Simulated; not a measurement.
# Pulling apart: C2, between Au (111) faces with pyramids

Aim: conductance and force as the electrodes are drawn apart.

Method: DFT PBE, plane waves, PAW; relaxation of a junction, electrodes held but for their tips, in the first sound run; inputs show where later runs differ.

### Step 1. Starting point

The cell holds 64 atoms: 62 Au and 2 C. Its edges and angles: a = 8.825 Å, b = 8.825 Å, c = 26.558 Å, α = 90.0°, β = 90.0°, γ = 60.0°. Electrodes: Au (111) 3x3 face with a four-atom pyramid; the apex atoms were set 5.278 Å apart. Regions: lower lead, 31 atoms (31 Au); bridge, 2 atoms (2 C); upper lead, 31 atoms (31 Au). The structure is stacked along c, and the current runs across the ab planes.

### Step 2. Relaxation of the scattering region, displacement 0 Å

The bridge and the electrodes' tips relax, while 54 atoms stay at the lead's spacing, so that the ends still repeat as a lead.

input.yaml reads:

```yaml
crystal:
  lattice:
    - [8.8246926292, 0.0, 0.0]
    - [4.4123463146, 7.6424079975, 0.0]
    - [0.0, 0.0, 26.5577452817]
  atoms:
    - { symbol: Au, position: [0.722222222, 0.722222222, 0.0] }
    - { symbol: Au, position: [0.722222222, 0.055555556, 0.0] }
    - { symbol: Au, position: [0.722222222, 0.388888889, 0.0] }
    - { symbol: Au, position: [0.055555556, 0.722222222, 0.0] }
    - { symbol: Au, position: [0.055555556, 0.055555556, 0.0] }
    - { symbol: Au, position: [0.055555556, 0.388888889, 0.0] }
    - { symbol: Au, position: [0.388888889, 0.722222222, 0.0] }
    - { symbol: Au, position: [0.388888889, 0.055555556, 0.0] }
    - { symbol: Au, position: [0.388888889, 0.388888889, 0.0] }
    - { symbol: Au, position: [0.833333333, 0.833333333, 0.090436033] }
    - { symbol: Au, position: [0.833333333, 0.166666667, 0.090436033] }
    - { symbol: Au, position: [0.833333333, 0.5, 0.090436033] }
    - { symbol: Au, position: [0.166666667, 0.833333333, 0.090436033] }
    - { symbol: Au, position: [0.166666667, 0.166666667, 0.090436033] }
    - { symbol: Au, position: [0.166666667, 0.5, 0.090436033] }
    - { symbol: Au, position: [0.5, 0.833333333, 0.090436033] }
    - { symbol: Au, position: [0.5, 0.166666667, 0.090436033] }
    - { symbol: Au, position: [0.5, 0.5, 0.090436033] }
    - { symbol: Au, position: [0.944444444, 0.944444444, 0.180872065] }
    - { symbol: Au, position: [0.944444444, 0.277777778, 0.180872065] }
    - { symbol: Au, position: [0.944444444, 0.611111111, 0.180872065] }
    - { symbol: Au, position: [0.277777778, 0.944444444, 0.180872065] }
    - { symbol: Au, position: [0.277777778, 0.277777778, 0.180872065] }
    - { symbol: Au, position: [0.277777778, 0.611111111, 0.180872065] }
    - { symbol: Au, position: [0.611111111, 0.944444444, 0.180872065] }
    - { symbol: Au, position: [0.611111111, 0.277777778, 0.180872065] }
    - { symbol: Au, position: [0.611111111, 0.611111111, 0.180872065] }
    - { symbol: Au, position: [0.388888889, 0.388888889, 0.271308098] }
    - { symbol: Au, position: [0.722222222, 0.388888889, 0.271308098] }
    - { symbol: Au, position: [0.388888889, 0.722222222, 0.271308098] }
    - { symbol: Au, position: [0.5, 0.5, 0.355413608] }
    - { symbol: C, position: [0.5, 0.5, 0.431248359] }
    - { symbol: C, position: [0.5, 0.5, 0.478315608] }
    - { symbol: Au, position: [0.5, 0.5, 0.554150359] }
    - { symbol: Au, position: [0.611111111, 0.611111111, 0.638255869] }
    - { symbol: Au, position: [0.277777778, 0.611111111, 0.638255869] }
    - { symbol: Au, position: [0.611111111, 0.277777778, 0.638255869] }
    - { symbol: Au, position: [0.388888889, 0.388888889, 0.728691902] }
    - { symbol: Au, position: [0.388888889, 0.722222222, 0.728691902] }
    - { symbol: Au, position: [0.388888889, 0.055555556, 0.728691902] }
    - { symbol: Au, position: [0.722222222, 0.388888889, 0.728691902] }
    - { symbol: Au, position: [0.722222222, 0.722222222, 0.728691902] }
    - { symbol: Au, position: [0.722222222, 0.055555556, 0.728691902] }
    - { symbol: Au, position: [0.055555556, 0.388888889, 0.728691902] }
    - { symbol: Au, position: [0.055555556, 0.722222222, 0.728691902] }
    - { symbol: Au, position: [0.055555556, 0.055555556, 0.728691902] }
    - { symbol: Au, position: [0.5, 0.5, 0.819127935] }
    - { symbol: Au, position: [0.5, 0.833333333, 0.819127935] }
    - { symbol: Au, position: [0.5, 0.166666667, 0.819127935] }
    - { symbol: Au, position: [0.833333333, 0.5, 0.819127935] }
    - { symbol: Au, position: [0.833333333, 0.833333333, 0.819127935] }
    - { symbol: Au, position: [0.833333333, 0.166666667, 0.819127935] }
    - { symbol: Au, position: [0.166666667, 0.5, 0.819127935] }
    - { symbol: Au, position: [0.166666667, 0.833333333, 0.819127935] }
    - { symbol: Au, position: [0.166666667, 0.166666667, 0.819127935] }
    - { symbol: Au, position: [0.611111111, 0.611111111, 0.909563967] }
    - { symbol: Au, position: [0.611111111, 0.944444444, 0.909563967] }
    - { symbol: Au, position: [0.611111111, 0.277777778, 0.909563967] }
    - { symbol: Au, position: [0.944444444, 0.611111111, 0.909563967] }
    - { symbol: Au, position: [0.944444444, 0.944444444, 0.909563967] }
    - { symbol: Au, position: [0.944444444, 0.277777778, 0.909563967] }
    - { symbol: Au, position: [0.277777778, 0.611111111, 0.909563967] }
    - { symbol: Au, position: [0.277777778, 0.944444444, 0.909563967] }
    - { symbol: Au, position: [0.277777778, 0.277777778, 0.909563967] }
kpoints:
  mp_grid: { grid: [2, 2, 1] }
scf:
  occupations: { method: fermi_dirac, width: 0.1 }
hamiltonian:
  xc: pbe
relax:
  constraints:
    - { sites: [0, 1, 2, 3, 4, 5, 6, 7, 8, 9, 10, 11, 12, 13, 14, 15, 16, 17, 18, 19, 20, 21, 22, 23, 24, 25, 26, 37, 38, 39, 40, 41, 42, 43, 44, 45, 46, 47, 48, 49, 50, 51, 52, 53, 54, 55, 56, 57, 58, 59, 60, 61, 62, 63] }
  f_tol: 0.05
  max_steps: 45
```

On the command line:

```bash
$ dft run input.yaml --threads 16 --pin off --max-ram 61440MiB --backend cuda --events-out ev --progress --plain --runs-dir out --max-vram 78GiB
```

Numbers of over 12 decimals in the logs are rounded to 6 here.

What it wrote:

```text
Engine: dft, aarch64-unknown-linux-gnu
Pseudopotentials: kind: paw
Pseudopotential: Au, paw, valence charge 19, recommended cutoff 420 eV (normal), Au.paw
Pseudopotential: C, paw, valence charge 4, recommended cutoff 420 eV (normal), C.paw
Functional definition: PBE
  parameter kappa = 0.804
  parameter beta = 0.066725
  exchange = pbe_x(kappa = kappa, mu = beta*pi^2/3)
  correlation = pbe_c(beta = beta)
[...]
Crystal: 64 atoms, lattice volume = 1791.105 Å³
Basis set: ecut = 420 eV, 35039 PW (Γ), exchange–correlation on 120×120×360 points (8 copies of the dense FFT grid, shifted against one another)
Bands: 712, of which v1, the nominal top of the filled ones, is band 593 counted from 1 (592 counted from 0)
Symmetry: 12 space group operations
Space group: P-3m1 (ITA 164), of the structure as read, at distance tolerance 1.2e-4 Å
k-points: 2 of 4
Non-local potential: Au, projectors of the file, l = 0: 3, l = 1: 2, l = 2: 2, l = 3: 1
Non-local potential: C, projectors of the file, l = 0: 2, l = 1: 2, l = 2: 1
PAW form: soft (Blöchl's): semilocal exchange-correlation on the pseudo side does not see the compensation charge
PAW one-centre angular grid: Au, 590 points (default); XC on 64 Gauss nodes
PAW one-centre angular grid: C, 110 points (default); XC on 64 Gauss nodes
Initial density: superposition of atomic densities (neutral atoms: chi_scale 0, normalization atom), corrected by the library's trained network
Initial wavefunctions: pseudopotential atomic-orbital guess
[...]
Functional: x = pbe(κ = 0.804, μ = 0.219515), c = pbe(β = 0.066725)
SCF iter   1: F=—  HF=-815745.898188 eV  |F-HF|=—  |Δ(HF+E_count)|=         —  Δρ=4.63e-3  dr2=1.15e1  ethr=1.77e-3  ⟨swp⟩=6.0  Hψ=5384  notcnv=0  defer=104
preconditioner: auto → LDOS  [metal: Δε(μ)=0.011 eV  Ē_g=8.955 eV  σ=0.100 eV  W_gap=0.03  n_scr=512 (ndim 8)  ℏωp=23.0 eV  f_vac=0.326  D(μ)=34.98/eV (n_scr^D=212)  β→1.0]
SCF iter   2: F=—  HF=-815745.544033 eV  |F-HF|=—  |Δ(HF+E_count)|=   3.54e-1  Δρ=2.66e-3  dr2=4.11e-1  ethr=9.68e-4  ⟨swp⟩=2.0  Hψ=1667  notcnv=0  defer=167
[...]
SCF iter   6: F=-815745.520338 eV  HF=-815745.520385 eV  |F-HF|=4.72e-5  |Δ(HF+E_count)|=   2.91e-5  Δρ=3.08e-5  dr2=5.30e-5  ethr=5.27e-9  ⟨swp⟩=3.0  Hψ=5650  notcnv=0
SCF 1 converged in 6 iterations: F = -815745.520338 eV  dr2 = 5.30e-5
  greatest PAW one-centre occupation: 1.000 electrons in one spin orbital (limit 2), on the Au atom at site 33 (counted from 0), in its partial waves of l = 0
relax step   1: F+E_penalty+E_count = -815745.52033778 eV  Δ(F+E_penalty+E_count) = +0.000e0 eV  max|allowed force component| = 7.283e-1 eV/Å  Δτ_max = 0.0000 Å  (6 SCF iters, dr2 threshold 6.25e-5 eV, accepted)
[...]
iter 1 solved again at ethr=7.68e-5 eV; its pass at ethr=3.10e-3 eV (dr2=9.11e-1 eV) is discarded
SCF iter   1: F=—  HF=-815745.768559 eV  |F-HF|=—  |Δ(HF+E_count)|=         —  Δρ=4.52e-3  dr2=6.92e-1  ethr=7.68e-5  ⟨swp⟩=2.0  Hψ=5251  notcnv=0  defer=167
preconditioner: auto → LDOS  [metal: Δε(μ)=0.029 eV  Ē_g=9.115 eV  σ=0.100 eV  W_gap=0.07  n_scr=512 (ndim 8)  ℏωp=23.0 eV  f_vac=0.332  D(μ)=28.02/eV (n_scr^D=152)  β→1.0]
SCF iter   2: F=—  HF=-815745.778470 eV  |F-HF|=—  |Δ(HF+E_count)|=   9.91e-3  Δρ=3.89e-3  dr2=4.83e-1  ethr=5.84e-5  ⟨swp⟩=3.0  Hψ=2547  notcnv=0  defer=167
[...]
SCF iter   6: F=-815745.670226 eV  HF=-815745.670230 eV  |F-HF|=3.87e-6  |Δ(HF+E_count)|=   5.30e-6  Δρ=1.40e-5  dr2=6.23e-6  ethr=2.79e-9  ⟨swp⟩=4.0  Hψ=4388  notcnv=0
SCF 2 converged in 6 iterations: F = -815745.670226 eV  dr2 = 6.23e-6
  greatest PAW one-centre occupation: 1.000 electrons in one spin orbital (limit 2), on the Au atom at site 44 (counted from 0), in its partial waves of l = 0
relax step   2: F+E_penalty+E_count = -815745.67022572 eV  Δ(F+E_penalty+E_count) = -1.499e-1 eV  max|allowed force component| = 6.023e-1 eV/Å  Δτ_max = 0.1950 Å  (6 SCF iters, dr2 threshold 3.31e-5 eV, accepted)
[...]
SCF iter   1: F=—  HF=-815745.820403 eV  |F-HF|=—  |Δ(HF+E_count)|=         —  Δρ=1.90e-3  dr2=1.17e-1  ethr=1.06e-4  ⟨swp⟩=6.0  Hψ=3556  notcnv=0  defer=167
[...]
SCF 3 converged in 5 iterations: F = -815745.806924 eV  dr2 = 1.14e-5
relax step   3: F+E_penalty+E_count = -815745.80692353 eV  Δ(F+E_penalty+E_count) = -1.367e-1 eV  max|allowed force component| = 1.215e-1 eV/Å  Δτ_max = 0.0829 Å  (5 SCF iters, dr2 threshold 2.27e-5 eV, accepted)
[...]
SCF 4 converged in 6 iterations: F = -815745.810104 eV  dr2 = 9.89e-9
[...]
relax step   4: F+E_penalty+E_count = -815745.81010382 eV  Δ(F+E_penalty+E_count) = -3.180e-3 eV  max|allowed force component| = 3.940e-2 eV/Å  Δτ_max = 0.0114 Å  (6 SCF iters, accepted)
SCF converged after 6 iterations
[...]
- { symbol: Au, position: [0.055556, 0.055556, 1.4062501250272644e-10] }
    - { symbol: Au, position: [0.055556, 0.388889, 1.4062501250272644e-10] }
    - { symbol: Au, position: [0.388889, 0.722222222, 1.4062501250272644e-10] }
    - { symbol: Au, position: [0.388889, 0.055556, 1.4062501250272644e-10] }
    - { symbol: Au, position: [0.388888889, 0.388889, 1.4062501250272644e-10] }
    - { symbol: Au, position: [0.833333, 0.833333, 0.090436] }
    - { symbol: Au, position: [0.833333333, 0.166667, 0.090436] }
    - { symbol: Au, position: [0.833333, 0.500000, 0.090436] }
    - { symbol: Au, position: [0.166666667, 0.833333, 0.090436] }
    - { symbol: Au, position: [0.166667, 0.166667, 0.090436] }
    - { symbol: Au, position: [0.166667, 0.500000, 0.090436] }
    - { symbol: Au, position: [0.5, 0.833333, 0.090436] }
    - { symbol: Au, position: [0.5, 0.166667, 0.090436] }
    - { symbol: Au, position: [0.5, 0.500000, 0.090436] }
    - { symbol: Au, position: [0.944444, 0.944444, 0.180872] }
    - { symbol: Au, position: [0.944444, 0.277777778, 0.180872] }
    - { symbol: Au, position: [0.944444, 0.611111, 0.180872] }
    - { symbol: Au, position: [0.277778, 0.944444, 0.180872] }
    - { symbol: Au, position: [0.277778, 0.277777778, 0.180872] }
    - { symbol: Au, position: [0.277777778, 0.611111, 0.180872] }
    - { symbol: Au, position: [0.611111, 0.944444, 0.180872] }
    - { symbol: Au, position: [0.611111, 0.277777778, 0.180872] }
    - { symbol: Au, position: [0.611111, 0.611111, 0.180872] }
    - { symbol: Au, position: [0.392614, 0.392614, 0.267169] }
    - { symbol: Au, position: [0.714772, 0.392614, 0.267169] }
    - { symbol: Au, position: [0.392614, 0.714772, 0.267169] }
    - { symbol: Au, position: [0.5, 0.500000, 0.355881] }
    - { symbol: C, position: [0.5, 0.500000, 0.431097] }
    - { symbol: C, position: [0.5, 0.500000, 0.478467] }
    - { symbol: Au, position: [0.5, 0.500000, 0.553683] }
    - { symbol: Au, position: [0.607386, 0.607386, 0.642395] }
    - { symbol: Au, position: [0.285228, 0.607386, 0.642395] }
    - { symbol: Au, position: [0.607386, 0.285228, 0.642395] }
    - { symbol: Au, position: [0.388888889, 0.388889, 0.728692] }
    - { symbol: Au, position: [0.388889, 0.722222222, 0.728692] }
    - { symbol: Au, position: [0.388889, 0.055556, 0.728692] }
    - { symbol: Au, position: [0.722222, 0.388889, 0.728692] }
    - { symbol: Au, position: [0.722222, 0.722222222, 0.728692] }
    - { symbol: Au, position: [0.722222222, 0.055556, 0.728692] }
    - { symbol: Au, position: [0.055556, 0.388889, 0.728692] }
    - { symbol: Au, position: [0.055556, 0.722222222, 0.728692] }
    - { symbol: Au, position: [0.055556, 0.055556, 0.728692] }
[...]
- { symbol: Au, position: [0.166667, 0.500000, 0.819128] }
    - { symbol: Au, position: [0.166666667, 0.833333, 0.819128] }
    - { symbol: Au, position: [0.166667, 0.166667, 0.819128] }
    - { symbol: Au, position: [0.611111, 0.611111, 0.909564] }
    - { symbol: Au, position: [0.611111, 0.944444, 0.909564] }
    - { symbol: Au, position: [0.611111, 0.277777778, 0.909564] }
    - { symbol: Au, position: [0.944444, 0.611111, 0.909564] }
    - { symbol: Au, position: [0.944444, 0.944444, 0.909564] }
    - { symbol: Au, position: [0.944444, 0.277777778, 0.909564] }
    - { symbol: Au, position: [0.277777778, 0.611111, 0.909564] }
    - { symbol: Au, position: [0.277778, 0.944444, 0.909564] }
    - { symbol: Au, position: [0.277778, 0.277777778, 0.909564] }
```

It took 3.7 s on 1 × NVIDIA GB200 with 16 threads of Arm Neoverse V2, shared host; peak memory 1.6 GiB.

Step by step:

```tsv
step	energy less that of the first step (eV)	largest force component (eV/Å)
1	0.0000	0.7283
2	-0.1499	0.6023
3	-0.2866	0.1215
4	-0.2898	0.0394
```

The run keeps the 12 symmetry operations that it works with, so distortions that break them were not tested.

The atoms that moved most (Å):

```tsv
atom	dx	dy	dz	length
Au36	0.049	-0.028	0.110	0.124
Au37	0.000	0.057	0.110	0.124
Au35	-0.049	-0.028	0.110	0.124
Au28	0.049	0.028	-0.110	0.124
Au30	0.000	-0.057	-0.110	0.124
Au29	-0.049	0.028	-0.110	0.124
Au31	0.000	0.000	0.012	0.012
Au34	0.000	0.000	-0.012	0.012
```

This step gave:

| Property | Result |
| --- | --- |
| energy at zero smearing | -815745.3366 eV |

The largest force component on a free atom ends at 0.039 eV/Å, under the limit of 0.05. The apex atoms end 5.25 Å apart, and their nearest bridge atoms lie at 2.00 Å (Au–C) and 2.00 Å (Au–C).

(Part 1 of 6 ends here.)

[Logs are printed without paths, hosts, clocks, repeated set-up lines and the standing remarks that a program may print on its own settings, such as how far it seeks lower states.]

[Hosts, paths, dates, database ids (printed as entryN), source tags and the programs' standing remarks are cut or masked in the printed files.]
